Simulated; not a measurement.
# armchair VS2 nanoribbon (N = 8, bare edges): bands by functional and under strain

Aim: is the armchair VS2 nanoribbon (N = 8, bare edges) a metal or a semiconductor?

Method: DFT PBE, plane waves, PAW; relaxation of a wire's period, in the first sound run; inputs show where later runs differ.

## (1) The structure

The cell holds 24 atoms: 8 V and 16 S. Its edges and angles: a = 18.095 Å, b = 9.980 Å, c = 5.491 Å, α = 90.0°, β = 90.0°, γ = 90.0°. Vacuum lies along a and b. The structure's axis is c.

## (2) Relaxation of atoms and period

Band widths follow the bond lengths, so the wire is relaxed first. The atoms and the third cell vector are free; the box across stays fixed as vacuum. Moments are seeded so that a magnetic state can form if it lies lower. A Fermi-Dirac smearing is set since the result may be a metal. The pressure printed is a third of the stress's trace over the whole box, vacuum included; only the stress along the axis is relaxed.

input.yaml

```yaml
crystal:
  lattice:
    - [18.095, 0.0, 0.0]
    - [0.0, 9.98, 0.0]
    - [0.0, 0.0, 5.49060106]
  atoms:
    - { symbol: V, position: [0.193423598, 0.5, 0.0], spin: 0.3 }
    - { symbol: V, position: [0.368610113, 0.5, 0.0] }
    - { symbol: V, position: [0.543796629, 0.5, 0.0] }
    - { symbol: V, position: [0.718983145, 0.5, 0.0] }
    - { symbol: S, position: [0.193423598, 0.649298597, 0.333333333] }
    - { symbol: S, position: [0.193423598, 0.350701403, 0.333333333] }
    - { symbol: S, position: [0.368610113, 0.649298597, 0.333333333] }
    - { symbol: S, position: [0.368610113, 0.350701403, 0.333333333] }
    - { symbol: S, position: [0.543796629, 0.649298597, 0.333333333] }
    - { symbol: S, position: [0.543796629, 0.350701403, 0.333333333] }
    - { symbol: S, position: [0.718983145, 0.649298597, 0.333333333] }
    - { symbol: S, position: [0.718983145, 0.350701403, 0.333333333] }
    - { symbol: V, position: [0.281016855, 0.5, 0.5] }
    - { symbol: V, position: [0.456203371, 0.5, 0.5] }
    - { symbol: V, position: [0.631389887, 0.5, 0.5] }
    - { symbol: V, position: [0.806576402, 0.5, 0.5], spin: 0.3 }
    - { symbol: S, position: [0.281016855, 0.649298597, 0.833333333] }
    - { symbol: S, position: [0.281016855, 0.350701403, 0.833333333] }
    - { symbol: S, position: [0.456203371, 0.649298597, 0.833333333] }
    - { symbol: S, position: [0.456203371, 0.350701403, 0.833333333] }
    - { symbol: S, position: [0.631389887, 0.649298597, 0.833333333] }
    - { symbol: S, position: [0.631389887, 0.350701403, 0.833333333] }
    - { symbol: S, position: [0.806576402, 0.649298597, 0.833333333] }
    - { symbol: S, position: [0.806576402, 0.350701403, 0.833333333] }
magnetization:
  spin_polarized: true
kpoints:
  mp_grid: { grid: [1, 1, 15] }
scf:
  occupations: { method: fermi_dirac, width: 0.05 }
hamiltonian:
  xc: pbe
relax:
  cell: { fix: [a, b, alpha, beta, gamma] }
  max_steps: 60
```

The run is started by

```bash
> dft run input.yaml --threads 4 --pin off --max-ram 16384MiB --backend cpu --events-out ev --progress --plain --runs-dir out
```

Numbers of over 12 decimals in the logs are rounded to 6 here.

What it wrote:

```text
Engine: dft, x86_64-unknown-linux-gnu
Pseudopotentials: kind: paw
Pseudopotential: V, paw, valence charge 13, recommended cutoff 420 eV (normal), V.paw
Pseudopotential: S, paw, valence charge 6, recommended cutoff 420 eV (normal), S.paw
Functional definition: PBE
  parameter kappa = 0.804
  parameter beta = 0.066725
  exchange = pbe_x(kappa = kappa, mu = beta*pi^2/3)
  correlation = pbe_c(beta = beta)
Crystal: 24 atoms, lattice volume = 991.537 Å³
Basis set: ecut = 420 eV, 19383 PW (Γ), exchange–correlation on 250×144×80 points (8 copies of the dense FFT grid, shifted against one another)
Bands: 125, of which v1, the nominal top of the filled ones, is band 100 counted from 1 (99 counted from 0)
Symmetry: 4 space group operations
Space group: Pmc21 (ITA 26), of the structure as read, at distance tolerance 1.0e-4 Å
Magnetic group: BNS 26.66 (UNI 164), of the structure as read, at distance tolerance 1.0e-4 Å
k-points: 8 of 15 (time reversal used)
Non-local potential: V, projectors of the file, l = 0: 3, l = 1: 2, l = 2: 3, l = 3: 1
Non-local potential: S, projectors of the file, l = 0: 2, l = 1: 2, l = 2: 2
PAW form: soft (Blöchl's): semilocal exchange-correlation on the pseudo side does not see the compensation charge
PAW one-centre angular grid: V, 590 points (default); XC on 64 Gauss nodes
PAW one-centre angular grid: S, 110 points (default); XC on 64 Gauss nodes
Initial density: superposition of atomic densities (neutral atoms: chi_scale 0, normalization atom)
Starting moments: Σ|m| = 0.6 μB on 2 of 24 sites
Initial wavefunctions: pseudopotential atomic-orbital guess
Functional: x = pbe(κ = 0.804, μ = 0.219515), c = pbe(β = 0.066725)
SCF iter   1: F=—  HF=-37755.063097 eV  |F-HF|=—  |Δ(HF+E_count)|=         —  Δρ=2.07e-2 (↑2.07e-2 ↓1.93e-2)  dr2=5.13e1  dr2_m=1.48e-2  M=0.298 μB ∫|m|=0.595 μB  β_m=0.30  ethr=3.10e-3  ⟨swp⟩=7.0  Hψ=8254  notcnv=0  defer=2
Mixer restart at iter 1: flushing history
preconditioner: auto → LDOS  [metal: Δε(μ)=0.000 eV  Ē_g=6.760 eV  σ=0.050 eV  W_gap=0.00  n_scr=148 (ndim 8)  ℏωp=13.8 eV  f_vac=0.485  D(μ)=29.26/eV (n_scr^D=190)]
spin=Collinear: LDOS preconditioning applied to the charge; magnetization (m = ρ↑ − ρ↓) channel mixes plain (no charge-response kernel on spin).
SCF iter   2: F=—  HF=-37748.935973 eV  |F-HF|=—  |Δ(HF+E_count)|=    6.13e0  Δρ=1.09e-2 (↑1.09e-2 ↓1.07e-2)  dr2=2.04e1  dr2_m=3.86e-3  M=0.361 μB ∫|m|=0.677 μB  β_m=0.43  ethr=3.10e-3  ⟨swp⟩=3.0  Hψ=3450  notcnv=0  defer=171
SCF iter   3: F=—  HF=-37746.821651 eV  |F-HF|=—  |Δ(HF+E_count)|=    2.11e0  Δρ=3.62e-3 (↑3.55e-3 ↓3.62e-3)  dr2=9.40e-1  dr2_m=6.46e-3  M=0.467 μB ∫|m|=0.885 μB  β_m=0.52  ethr=3.10e-3  ⟨swp⟩=2.9  Hψ=3095  notcnv=0  defer=171
SCF iter   4: F=—  HF=-37746.836927 eV  |F-HF|=—  |Δ(HF+E_count)|=   1.53e-2  Δρ=2.21e-3 (↑2.21e-3 ↓2.10e-3)  dr2=2.72e-1  dr2_m=9.27e-3  M=0.521 μB ∫|m|=1.133 μB  β_m=0.76  ethr=4.70e-4  ⟨swp⟩=3.4  Hψ=2852  notcnv=0  defer=107
SCF iter   5: F=—  HF=-37747.241081 eV  |F-HF|=—  |Δ(HF+E_count)|=         —  Δρ=1.08e-2 (↑1.08e-2 ↓9.51e-3)  dr2=2.31e-1  dr2_m=9.11e-1  M=1.746 μB ∫|m|=3.433 μB  β_m=1.00  ethr=1.36e-4  ⟨swp⟩=2.1  Hψ=2666  notcnv=0  defer=107  κ⁻¹=6.2e-4(r=3)
SCF iter   6: F=—  HF=-37747.143534 eV  |F-HF|=—  |Δ(HF+E_count)|=         —  Δρ=6.16e-3 (↑6.16e-3 ↓3.14e-3)  dr2=2.40e-1  dr2_m=1.87e-1  M=0.811 μB ∫|m|=5.445 μB  β_m=0.76  ethr=2.50e-5  ⟨swp⟩=3.0  Hψ=4146  notcnv=0  defer=107
SCF iter   7: F=—  HF=-37747.159977 eV  |F-HF|=—  |Δ(HF+E_count)|=   1.64e-2  Δρ=2.77e-3 (↑2.77e-3 ↓2.17e-3)  dr2=5.05e-2  dr2_m=5.04e-2  M=0.389 μB ∫|m|=6.196 μB  β_m=0.88  ethr=2.50e-5  ⟨swp⟩=2.5  Hψ=4288  notcnv=0  defer=109
SCF iter   8: F=—  HF=-37747.194148 eV  |F-HF|=—  |Δ(HF+E_count)|=   3.42e-2  Δρ=2.40e-3 (↑1.69e-3 ↓2.40e-3)  dr2=8.98e-2  dr2_m=3.01e-2  M=-0.204 μB ∫|m|=7.067 μB  β_m=0.94  ethr=2.50e-5  ⟨swp⟩=2.0  Hψ=3572  notcnv=0  defer=162
SCF iter   9: F=—  HF=-37747.277276 eV  |F-HF|=—  |Δ(HF+E_count)|=         —  Δρ=3.74e-3 (↑3.74e-3 ↓3.54e-3)  dr2=1.98e-2  dr2_m=1.17e-1  M=-1.263 μB ∫|m|=8.386 μB  β_m=0.94  ethr=2.50e-5  ⟨swp⟩=2.0  Hψ=3568  notcnv=0  defer=162
SCF iter  10: F=—  HF=-37747.292688 eV  |F-HF|=—  |Δ(HF+E_count)|=   1.54e-2  Δρ=2.60e-3 (↑2.47e-3 ↓2.60e-3)  dr2=2.13e-2  dr2_m=5.70e-2  M=-1.852 μB ∫|m|=8.933 μB  β_m=0.97  ethr=9.90e-6  ⟨swp⟩=2.0  Hψ=3726  notcnv=0  defer=162
SCF iter  11: F=—  HF=-37747.316650 eV  |F-HF|=—  |Δ(HF+E_count)|=   2.40e-2  Δρ=2.78e-3 (↑2.78e-3 ↓1.77e-3)  dr2=7.85e-2  dr2_m=3.42e-2  M=-2.352 μB ∫|m|=9.431 μB  β_m=0.88  ethr=9.90e-6  ⟨swp⟩=3.2  Hψ=4400  notcnv=0  defer=116
SCF iter  12: F=—  HF=-37747.310487 eV  |F-HF|=—  |Δ(HF+E_count)|=   6.16e-3  Δρ=7.84e-4 (↑7.29e-4 ↓7.84e-4)  dr2=1.16e-2  dr2_m=3.89e-3  M=-2.827 μB ∫|m|=9.887 μB  β_m=0.88  ethr=9.90e-6  ⟨swp⟩=2.6  Hψ=3924  notcnv=0  defer=116
SCF iter  13: F=—  HF=-37747.311208 eV  |F-HF|=—  |Δ(HF+E_count)|=   7.21e-4  Δρ=3.38e-4 (↑3.38e-4 ↓3.11e-4)  dr2=2.24e-3  dr2_m=6.11e-4  M=-2.988 μB ∫|m|=10.072 μB  β_m=0.90  ethr=5.81e-6  ⟨swp⟩=2.1  Hψ=3539  notcnv=0  defer=115
SCF iter  14: F=—  HF=-37747.311575 eV  |F-HF|=—  |Δ(HF+E_count)|=   3.67e-4  Δρ=2.09e-4 (↑2.09e-4 ↓1.59e-4)  dr2=4.91e-4  dr2_m=2.17e-4  M=-2.978 μB ∫|m|=10.045 μB  β_m=0.92  ethr=1.12e-6  ⟨swp⟩=2.0  Hψ=3343  notcnv=0  defer=114
SCF iter  15: F=—  HF=-37747.311703 eV  |F-HF|=—  |Δ(HF+E_count)|=   1.28e-4  Δρ=1.32e-4 (↑1.32e-4 ↓9.98e-5)  dr2=1.13e-4  dr2_m=9.32e-5  M=-3.000 μB ∫|m|=10.061 μB  β_m=0.94  ethr=2.45e-7  ⟨swp⟩=2.0  Hψ=3508  notcnv=0  defer=114
SCF iter  16: F=—  HF=-37747.311758 eV  |F-HF|=—  |Δ(HF+E_count)|=   5.52e-5  Δρ=6.49e-5 (↑6.49e-5 ↓3.91e-5)  dr2=3.15e-5  dr2_m=1.81e-5  M=-3.020 μB ∫|m|=10.081 μB  β_m=0.97  ethr=5.64e-8  ⟨swp⟩=2.4  Hψ=3642  notcnv=0  defer=112
SCF iter  17: F=—  HF=-37747.311813 eV  |F-HF|=—  |Δ(HF+E_count)|=   5.46e-5  Δρ=4.51e-5 (↑3.42e-5 ↓4.51e-5)  dr2=1.18e-5  dr2_m=1.20e-5  M=-3.039 μB ∫|m|=10.099 μB  β_m=0.92  ethr=1.57e-8  ⟨swp⟩=3.0  Hψ=3931  notcnv=0  defer=112
SCF iter  18: F=—  HF=-37747.311813 eV  |F-HF|=—  |Δ(HF+E_count)|=   9.24e-8  Δρ=1.29e-5 (↑1.29e-5 ↓7.63e-6)  dr2=2.30e-6  dr2_m=5.13e-7  M=-3.033 μB ∫|m|=10.092 μB  β_m=0.94  ethr=5.90e-9  ⟨swp⟩=2.0  Hψ=3602  notcnv=0  defer=112
SCF iter  19: F=—  HF=-37747.311813 eV  |F-HF|=—  |Δ(HF+E_count)|=   6.04e-7  Δρ=6.26e-6 (↑6.26e-6 ↓4.93e-6)  dr2=6.91e-7  dr2_m=1.36e-7  M=-3.034 μB ∫|m|=10.092 μB  β_m=0.95  ethr=1.15e-9  ⟨swp⟩=2.3  Hψ=3598  notcnv=0  defer=112
[...]
SCF iter   5: F=—  HF=-37748.262787 eV  |F-HF|=—  |Δ(HF+E_count)|=  8.59e-10  Δρ=3.36e-7 (↑2.65e-7 ↓3.36e-7)  dr2=5.23e-10  dr2_m=7.22e-10  M=-2.824 μB ∫|m|=4.771 μB  β_m=0.83  ethr=2.88e-12  ⟨swp⟩=2.0  Hψ=2734  notcnv=0
SCF iter   6: F=—  HF=-37748.262787 eV  |F-HF|=—  |Δ(HF+E_count)|=  6.18e-10  Δρ=3.14e-7 (↑3.14e-7 ↓1.71e-7)  dr2=5.51e-10  dr2_m=4.96e-10  M=-2.824 μB ∫|m|=4.771 μB  β_m=0.91  ethr=1.00e-12  ⟨swp⟩=2.0  Hψ=2697  notcnv=0
SCF iter   7: F=—  HF=-37748.262787 eV  |F-HF|=—  |Δ(HF+E_count)|=  5.97e-10  Δρ=1.73e-7 (↑1.25e-7 ↓1.73e-7)  dr2=7.14e-10  dr2_m=1.24e-10  M=-2.824 μB ∫|m|=4.771 μB  β_m=0.83  ethr=1.00e-12  ⟨swp⟩=2.0  Hψ=3242  notcnv=0
SCF iter   8: F=—  HF=-37748.262787 eV  |F-HF|=—  |Δ(HF+E_count)|=  5.82e-11  Δρ=8.06e-8 (↑7.42e-8 ↓8.06e-8)  dr2=1.44e-10  dr2_m=3.01e-11  M=-2.824 μB ∫|m|=4.771 μB  β_m=0.84  ethr=1.00e-12  ⟨swp⟩=2.0  Hψ=2829  notcnv=0
SCF iter   9: F=—  HF=-37748.262787 eV  |F-HF|=—  |Δ(HF+E_count)|=  4.37e-11  Δρ=7.49e-8 (↑7.49e-8 ↓4.86e-8)  dr2=2.96e-10  dr2_m=6.00e-12  M=-2.824 μB ∫|m|=4.771 μB  β_m=0.92  ethr=1.00e-12  ⟨swp⟩=1.0  Hψ=2000  notcnv=0
SCF iter  10: F=-37748.262787 eV  HF=-37748.262787 eV  |F-HF|=5.82e-11  |Δ(HF+E_count)|=    0.00e0  Δρ=2.78e-8 (↑2.62e-8 ↓2.78e-8)  dr2=3.30e-11  dr2_m=9.44e-13  M=-2.824 μB ∫|m|=4.771 μB  ethr=1.00e-12  ⟨swp⟩=3.0  Hψ=5465  notcnv=0
SCF 9 converged in 10 iterations: F = -37748.262787 eV  dr2 = 3.30e-11
relax step   9: F+E_penalty+E_count = -37748.26278678 eV  Δ(F+E_penalty+E_count) = +3.935e-4 eV  max|allowed force component| = 6.115e-3 eV/Å  Δτ_max = 0.0000 Å  P = +0.033 GPa  Ω = 985.706 Å³  fix = [a, b, alpha, beta, gamma]  reactions: a +0.008, b +0.081 GPa  stress off target by 1.03e-2 GPa on what of the cell is left free  SCF on the basis re-selected at this cell (its energy is not comparable with the rows above)  (10 SCF iters)
basis re-selected at this cell: Δ(F+E_penalty+E_count) = +3.935e-4 eV, ΔP = +0.001 GPa vs the last step (what re-selecting the basis moved, of the pressure what is left beyond the Pulay correction that the steps carried, after the strain that the cell walked since its last selection, with what the two solves' SCF thresholds leave and, on support functions, any second-order correction that the steps lacked; it is no m [...]
an SCF from antiferromagnetic starting moments (0.30, 0.33, -0.36, 0.00, 0.00, 0.00, 0.00, 0.00, 0.00, 0.00, 0.00, 0.00, 0.00, -0.36, -0.33, 0.30, 0.00, 0.00, 0.00, 0.00, 0.00, 0.00, 0.00, 0.00 Bohr magnetons, atom by atom) was not made, so that it is not known whether that order lies lower: the deck asks for what bars it, or types moments that do (magnetization.spin_polarized, in the input reference, names some of t [...]
SCF converged after 10 iterations
Magnetization: -2.8237 μB (98.5882 up, 101.4118 down)
Absolute magnetization: 4.7768 μB (∫|ρ↑−ρ↓|, with the PAW one-centre terms)
Spin contamination: 0.3645 ħ² per cell (⟨S²⟩ above its minimum at these occupations)
Per-site moments (μB) at R_I (Å): [(0.214647, 0.915887), (-0.282779, 0.960479), (-0.312813, 0.967688), (0.099519, 0.957668), (-0.312046, 0.938600), (-0.312046, 0.938600), (-0.00318852, 0.957668), (-0.00318852, 0.957668), (0.011199, 0.967688), (0.011199, 0.967688), (-0.015781, 0.915887), (-0.015781, 0.915887), (0.099519, 0.957668), (-0.312813, 0.967688), (-0.282779, 0.960479), (0.214647, 0.915887), (-0.015781, 0.915887), (-0.015781, 0.915887), (0.011199, 0.967688), (0.011199, 0.967688), (-0.00318852, 0.957668), (-0.00318852, 0.957668), (-0.312046, 0.938600), (-0.312046, 0.938600)]
Free energy (F): -37748.262787 eV
Harris-Foulkes:  -37748.262787 eV  (|F-HF|=5.82e-11)
Internal energy: -37748.195316 eV  (E = F + TS)
E sigma→0 (E₀):  -37748.229051 eV
Entropy (-TS):   -0.067471 eV (-2.811 meV/atom)
Fermi energy:    0.617426 eV
--- Per-component energies (eV) ---
  E_band       = -3424.347506
  E_kinetic    = 4394.372281
  E_local      = -59350.183845  (includes V_loc(G=0)·N_el)
  E_nonlocal   = 83.451079
  E_hartree    = 27908.649738
  E_xc         = -2594.006118
  E_vxc        = -2716.943661  (∫ρ·V_xc dr)
  E_paw        = -18500.987642  (= ΣΔE_a)
  E_vpaw       = -1652.344865  (= ΣTr[D̂ρ^β])
  E_aug_tail   = 0.002135  (compensation charges beyond the density's cutoff)
  E_ewald      = 10310.507057
  E_smearing   = -0.067471  (= −TS)
  E_closure    = -0.000000  (closes the sum)
  Σ components = -37748.262787   (vs F -37748.262787, Δ=0.00e0)
--- Forces (eV/Å), atoms counted from 1 ---
  atom   1  V     -0.00557549     0.00000000    -0.00340689
  atom   2  V      0.00611548    -0.00000000     0.00199557
  atom   3  V      0.00127708    -0.00000000    -0.00108149
  atom   4  V     -0.00130173     0.00000000     0.00055364
  atom   5  S     -0.00274383     0.00397565    -0.00049688
  atom   6  S     -0.00274383    -0.00397565    -0.00049688
  atom   7  S      0.00302154     0.00214692    -0.00297593
  atom   8  S      0.00302154    -0.00214692    -0.00297593
  atom   9  S      0.00181064     0.00135728     0.00114830
  atom  10  S      0.00181064    -0.00135728     0.00114830
  atom  11  S      0.00048786     0.00248314     0.00329398
  atom  12  S      0.00048786    -0.00248314     0.00329398
  atom  13  V      0.00130173    -0.00000000     0.00055364
  atom  14  V     -0.00127708    -0.00000000    -0.00108149
  atom  15  V     -0.00611548     0.00000000     0.00199557
  atom  16  V      0.00557549    -0.00000000    -0.00340689
  atom  17  S     -0.00048786     0.00248314     0.00329398
  atom  18  S     -0.00048786    -0.00248314     0.00329398
  atom  19  S     -0.00181064     0.00135728     0.00114830
  atom  20  S     -0.00181064    -0.00135728     0.00114830
  atom  21  S     -0.00302154     0.00214692    -0.00297593
  atom  22  S     -0.00302154    -0.00214692    -0.00297593
  atom  23  S      0.00274383     0.00397565    -0.00049688
  atom  24  S      0.00274383    -0.00397565    -0.00049688
  max |Σ_I F_I| component: 4.57e-7 eV/Å
--- Stress (GPa, compression-positive) ---
        0.008234      -0.000000       0.000000
       -0.000000       0.081086       0.000000
        0.000000       0.000000       0.010280
  P = ⅓ Tr σ = 0.0332 GPa (0.332 kbar)
--- Relaxed structure (8 steps of the walk, 8 accepted, 1 SCFs on fresh bases) ---
  F+E_penalty+E_count = -37748.26278678 eV   max|allowed force component| = 6.115e-3 eV/Å   (the final SCF, on the basis selected at the relaxed cell)
  cell:  # Å, volume = 985.7060 Å³
    - [18.095, 0, 0]
    - [0, 9.98, 0]
    - [0, 0, 5.458311]
  atoms:
    - { symbol: V, position: [0.218831, 0.500000, 0.00635027] }
    - { symbol: V, position: [0.365956, 0.500000, 0.00975428] }
    - { symbol: V, position: [0.544287, 0.500000, 0.010864] }
    - { symbol: V, position: [0.718109, 0.500000, -0.012700] }
    - { symbol: S, position: [0.187488, 0.635596, 0.324966] }
    - { symbol: S, position: [0.187488, 0.364404, 0.324966] }
    - { symbol: S, position: [0.368960, 0.649718, 0.336771] }
    - { symbol: S, position: [0.368960, 0.350282, 0.336771] }
    - { symbol: S, position: [0.543727, 0.647703, 0.345200] }
    - { symbol: S, position: [0.543727, 0.352297, 0.345200] }
    - { symbol: S, position: [0.717955, 0.660904, 0.319263] }
    - { symbol: S, position: [0.717955, 0.339096, 0.319263] }
    - { symbol: V, position: [0.281891, 0.500000, 0.487300] }
    - { symbol: V, position: [0.455713, 0.500000, 0.510864] }
    - { symbol: V, position: [0.634044, 0.500000, 0.509754] }
    - { symbol: V, position: [0.781169, 0.500000, 0.506350] }
    - { symbol: S, position: [0.282045, 0.660904, 0.819263] }
    - { symbol: S, position: [0.282045, 0.339096, 0.819263] }
    - { symbol: S, position: [0.456273, 0.647703, 0.845200] }
    - { symbol: S, position: [0.456273, 0.352297, 0.845200] }
    - { symbol: S, position: [0.631040, 0.649718, 0.836771] }
    - { symbol: S, position: [0.631040, 0.350282, 0.836771] }
    - { symbol: S, position: [0.812512, 0.635596, 0.824966] }
    - { symbol: S, position: [0.812512, 0.364404, 0.824966] }
```

Elapsed: 7.9 min, on 4 threads of Intel Xeon Platinum 8559C (Emerald Rapids), shared host; peak memory 3.3 GiB.

Relaxation path:

```csv
step,energy less that of the first step (eV),largest force component (eV/Å),pressure (GPa),volume (Å³)
1,0.0000,1.5125,-0.76,991.54
2,-0.6434,0.7943,-0.33,985.92
3,-0.8435,0.3883,0.11,991.65
4,-0.9221,0.2570,0.02,982.96
5,-0.9464,0.0760,0.03,983.97
6,-0.9506,0.0238,0.02,985.29
7,-0.9512,0.0323,0.01,985.82
8,-0.9514,0.0061,0.03,985.71
9*,-0.9510,0.0061,0.03,985.71
```

Relaxation steps marked * repeat the geometry before them on a plane-wave basis chosen anew for their cell, so energy and pressure can jump there.

Forces are held to the 4 operations that the run works with; a distortion that breaks them can't arise in this run.

```csv
cell as run,before,after,change
c (Å),5.491,5.458,-0.6 %
```

The atoms that moved most (Å, along periodic axes as changes of fractional coordinates times the final cell, across vacuum about the mean position):

```csv
atom,dx,dy,dz,length
V1,0.460,0.000,0.035,0.461
V16,-0.460,0.000,0.035,0.461
S5,-0.107,-0.137,-0.046,0.180
S23,0.107,-0.137,-0.046,0.180
S6,-0.107,0.137,-0.046,0.180
S24,0.107,0.137,-0.046,0.180
S11,-0.019,0.116,-0.077,0.140
S12,-0.019,-0.116,-0.077,0.140
```

This step gave:

| Quantity | Value |
| --- | --- |
| energy at zero smearing | -37748.2291 eV |
| total moment | -2.824 μB |
| absolute moment | 4.777 μB |
| cell length along the wire | 5.458 Å |

Site moment by atom:

```csv
atom,site moment (μB)
V1,0.215
V2,-0.283
V3,-0.313
V4,0.100
S5,-0.312
S6,-0.312
S7,-0.003
S8,-0.003
S9,0.011
S10,0.011
S11,-0.016
S12,-0.016
V13,0.100
V14,-0.313
V15,-0.283
V16,0.215
S17,-0.016
S18,-0.016
S19,0.011
S20,0.011
S21,-0.003
S22,-0.003
S23,-0.312
S24,-0.312
```

The cell's length comes to 5.458 Å with an absolute moment of 4.78 μB a cell.

(Part 1 of 4 ends here.)

[Logs are printed without paths, hosts, clocks, repeated set-up lines and the standing remarks that a program may print on its own settings, such as how far it seeks lower states.]

[Hosts, paths, dates, database ids (printed as entryN), source tags and the programs' standing remarks are cut or masked in the printed files.]
